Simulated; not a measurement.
# How the conductance of HfC/GaN/HfC changes with thickness, part 6 of 6

How fast does the current through HfC/GaN/HfC fall with each added layer? Both electrodes are HfC rock salt(111); the barrier is GaN wurtzite(0001) (whole bilayers). In the first transport cell, after relaxation, the nearest pair of electrode and barrier is C–N at 3.39 Å, at a slant, too long for a bond, at the lower face and C–N at 2.50 Å, along the normal, at the upper one. A gap without bonds adds to the barrier. All share a net of side 3.288 Å, which strains the lower electrode by +0.0 % and the barrier by +2.1 %, against typed lattice constants near PBE's. The first steps treat the bulk electrodes alone.

PBE DFT, plane waves, PAW files (the session's first sound run).

So far, transmission at the Fermi level (a spin, zone mean): step 4 (the open system: T(E)) 0.0451; step 5 (conductance, atomic planes in the barrier 4, gap between the electrodes 7.72 Å) 0.104; step 6 (conductance, 38 atoms) 0.0563; step 7 (conductance on a fine mesh, atomic planes in the barrier 12, gap between the …) 0.0128; step 10 (the same cell, other settings, 38 atoms: total_charge = -1) 0.0677. Also channels of the lower lead: step 4 0.25; step 6 0.34; step 10 0.417.

The structure was built from a prototype and need not be the compound's stable phase.

### 11. A check of the settings, 34 atoms

This step: PBE DFT, plane waves, PAW files; ballistic transmission by layer matching between semi-infinite leads; changed: output.transmission.kmesh = [15, 15].

System of this step: HfC/GaN/HfC. The cell holds 34 atoms: 16 C, 14 Hf, 2 N and 2 Ga. Cell: a = 3.288 Å, b = 3.288 Å, c = 58.507 Å, α = 90.0°, β = 90.0°, γ = 120.0°. Regions: left electrode, 15 atoms (8 C and 7 Hf); barrier, 4 atoms (2 N and 2 Ga); right electrode, 15 atoms (8 C and 7 Hf). Vacuum lies along c.

This run repeats an earlier one, its twin (the conductance run, 4 atomic planes between the electrodes), with one setting changed (output.transmission.kmesh; files written aside). It is meant to test whether the mesh across the current is converged. Where the input is shown as a difference, that is against the step before, not the twin.

Input file input.yaml:

```yaml
crystal:
  lattice:
    - [3.288, 0.0, 0.0]
    - [-1.644, 2.8474915276, 0.0]
    - [0.0, 0.0, 58.5068143623]
  atoms:
    - { symbol: C, position: [0.66666667, 0.33333333, 0.1196441829] }
    - { symbol: Hf, position: [0.0, 0.0, 0.1425986609] }
    - { symbol: C, position: [0.33333333, 0.66666667, 0.1655531389] }
    - { symbol: Hf, position: [0.66666667, 0.33333333, 0.1885076168] }
    - { symbol: C, position: [0.0, 0.0, 0.2114620948] }
    - { symbol: Hf, position: [0.33333333, 0.66666667, 0.2344165728] }
    - { symbol: C, position: [0.66666667, 0.33333333, 0.2573710507] }
    - { symbol: Hf, position: [0.0, 0.0, 0.2803255287] }
    - { symbol: C, position: [0.33333333, 0.66666667, 0.3032800067] }
    - { symbol: Hf, position: [0.66666667, 0.33333333, 0.3262344846] }
    - { symbol: C, position: [0.0, 0.0, 0.3491889626] }
    - { symbol: Hf, position: [0.33333333, 0.66666667, 0.3721434406] }
    - { symbol: C, position: [0.66666667, 0.33333333, 0.3950979185] }
    - { symbol: Hf, position: [0.0, 0.0, 0.4180523965] }
    - { symbol: C, position: [0.33333333, 0.66666667, 0.4327175075] }
    - { symbol: "N", position: [0.66666667, 0.33333333, 0.4808027476] }
    - { symbol: Ga, position: [0.0, 0.0, 0.4862652143] }
    - { symbol: "N", position: [0.0, 0.0, 0.5220522495] }
    - { symbol: Ga, position: [0.66666667, 0.33333333, 0.534353569] }
    - { symbol: C, position: [0.0, 0.0, 0.5646979347] }
    - { symbol: Hf, position: [0.33333333, 0.66666667, 0.5819476035] }
    - { symbol: C, position: [0.66666667, 0.33333333, 0.6049020815] }
    - { symbol: Hf, position: [0.0, 0.0, 0.6278565594] }
    - { symbol: C, position: [0.33333333, 0.66666667, 0.6508110374] }
    - { symbol: Hf, position: [0.66666667, 0.33333333, 0.6737655154] }
    - { symbol: C, position: [0.0, 0.0, 0.6967199933] }
    - { symbol: Hf, position: [0.33333333, 0.66666667, 0.7196744713] }
    - { symbol: C, position: [0.66666667, 0.33333333, 0.7426289493] }
    - { symbol: Hf, position: [0.0, 0.0, 0.7655834272] }
    - { symbol: C, position: [0.33333333, 0.66666667, 0.7885379052] }
    - { symbol: Hf, position: [0.66666667, 0.33333333, 0.8114923832] }
    - { symbol: C, position: [0.0, 0.0, 0.8344468611] }
    - { symbol: Hf, position: [0.33333333, 0.66666667, 0.8574013391] }
    - { symbol: C, position: [0.66666667, 0.33333333, 0.8803558171] }
kpoints:
  mp_grid: { grid: [12, 12, 1] }
scf:
  occupations: { method: fermi_dirac, width: 0.1 }
  max_iter: 150
hamiltonian:
  xc: pbe
output:
  transmission:
    kmesh: [15, 15]
    e_range: [-0.26, 0.27]
    de: 0.0375
    leads: [[6, 8], [26, 28]]
```

Run with:

```bash
$ dft run input.yaml --threads 4 --pin off --max-ram 10240MiB --backend cpu --events-out ev --progress --plain --runs-dir out
```

Numbers of over 12 decimals in the logs are rounded to 6 here.

Output:

```text
[...]
Crystal: 34 atoms, lattice volume = 547.773 Å³
Basis set: ecut = 420 eV, 10911 PW (Γ)
Bands: 279, of which v1, the nominal top of the filled ones, is band 232 counted from 1 (231 counted from 0)
Symmetry: 6 space group operations
[...]
k-points: 19 of 144 (time reversal used)
[...]
SCF iter   1: F=—  HF=-232457.924758 eV  |F-HF|=—  |Δ(HF+E_count)|=         —  Δρ=1.52e-2  dr2=7.20e1  ethr=1.77e-3  ⟨swp⟩=6.4  Hψ=18556  notcnv=0  defer=461
[...]
SCF iter  12: F=-232457.577909 eV  HF=-232457.577909 eV  |F-HF|=2.48e-8  |Δ(HF+E_count)|=   6.52e-8  Δρ=2.03e-6  dr2=4.68e-8  ethr=1.00e-12  ⟨swp⟩=19.9  Hψ=105418  notcnv=80
[...]
SCF 1 converged in 12 iterations: F = -232457.577909 eV  dr2 = 4.68e-8
[...]
transmission: 112 of 1080 steps passed
transmission: 216 of 1080 steps passed
[...]
transmission: 1080 of 1080 steps passed
SCF converged after 12 iterations
Free energy (F): -232457.577909 eV
[...]
Internal energy: -232457.097394 eV  (E = F + TS)
E sigma→0 (E₀):  -232457.337651 eV
Entropy (-TS):   -0.480514 eV (-14.133 meV/atom)
Fermi energy:    12.301026 eV
[...]
--- Band table (eV; the first three rows and the last of 19) ---
[...]
--- Transmission ---
  basis      : 85 plane waves across, 40 finite elements along
  points     : 27, standing for a mesh of 15 x 15
[...]
filled         : 26.3 meV over the level at which it is neutral
    channels       : 3.866667e-1 a spin
[...]
slowest decay  : 0.0165 /Å at (0.4667, 0.0667)
[...]
filled         : 19.8 meV over the level at which it is neutral
    channels       : 3.866667e-1 a spin
[...]
slowest decay  : 0.0202 /Å at (0.4667, 0.0667)
  junction   : crystal 0 to crystal 1, 16.26 to 41.96 Å
    transmission   : 1.357861e-1 a spin
    conductance    : 1.0348e14 S/m² at 300 K (1.0366e14 on every other energy)
[...]
resistance     : 6.2882e-3 Ω µm² beyond half of each lead's own
```

Wall time 4.3 min (4 threads of Arm Neoverse V2, shared host); peak memory 4.3 GiB; 17 min of CPU time.

Residual by cycle:

cycle, log10 residual and a bar from the least value:
```
        1        1.9 ##############################
        2       -0.6 ######################
        3       -0.8 #####################
        4       -1.5 ###################
        5       -2.1 #################
        6       -2.9 ###############
        7       -3.5 ############
        8       -4.3 ##########
        9       -4.8 ########
       10       -5.8 #####
       11       -6.8 ##
       12       -7.3
```

The run finished with changed settings (output.transmission.kmesh = [15, 15]); it serves as a test.

The conductance is 1.0e14 S/m² against 8.6e13 S/m² in the twin: a change of +21 %.

Side by side:

```csv
quantity,this run,sound run,difference
"transmission at the Fermi level (a spin, zone mean)",0.13579,0.10360,0.0322
channels of the lower lead,0.38667,0.34,0.0467
channels of the upper lead,0.38667,0.34,0.0467
ballistic conductance of the lower lead (S/m²),2.991e14,2.886e14,1.0e13
ballistic conductance of the upper lead (S/m²),2.935e14,2.860e14,7.4e12
junction conductance (S/m²),1.035e14,8.582e13,1.8e13
resistance-area product beyond the leads (Ω um²),0.0062882,0.0081722,-0.00188
```

One result that differs is the transmission at the Fermi level (a spin, zone mean), 0.136 against 0.104.

### 12. What came out

| Property | Result |
| --- | --- |
| 1/G at 7.72 Å gap | 0.0117 Ω um² |
| 1/G at 18.0 Å gap | 0.0952 Ω um² |
| decay constant β | 0.2 Å⁻¹ |

In words: A fit of ln G against d gives β = 0.2 Å⁻¹, and step by step the slopes are 0.12 and 0.29 Å⁻¹. They differ by more than a fifth, so the fit is an average; how much of this is a real bend and how much error of the runs wasn't traced. A transmission of 0.045 across 13 Å is too high for tunnelling deep in a gap, so the spacer works as a low barrier at best. The program's largest error estimate on these conductances is 97 %, from the leads' potential steps, in the run that gave 4.6e13 S/m², so that value may be off by a large factor, and what is derived from it shares the doubt. In 3 of these 3 runs a lead's potential steps by more than 25 meV, which the program flags as too much. No spin-orbit coupling, phonons, disorder or image charges enter; the interfaces are ordered, one cell wide and lattice-matched by strain. Semilocal gaps are too small, which can bring a band edge of the barrier nearer to the Fermi level than it is.

[Logs are printed without paths, hosts, clocks, repeated set-up lines and the standing remarks that a program may print on its own settings, such as how far it seeks lower states.]

[Hosts, paths, dates, database ids (printed as entryN), source tags and the programs' standing remarks are cut or masked in the printed files.]
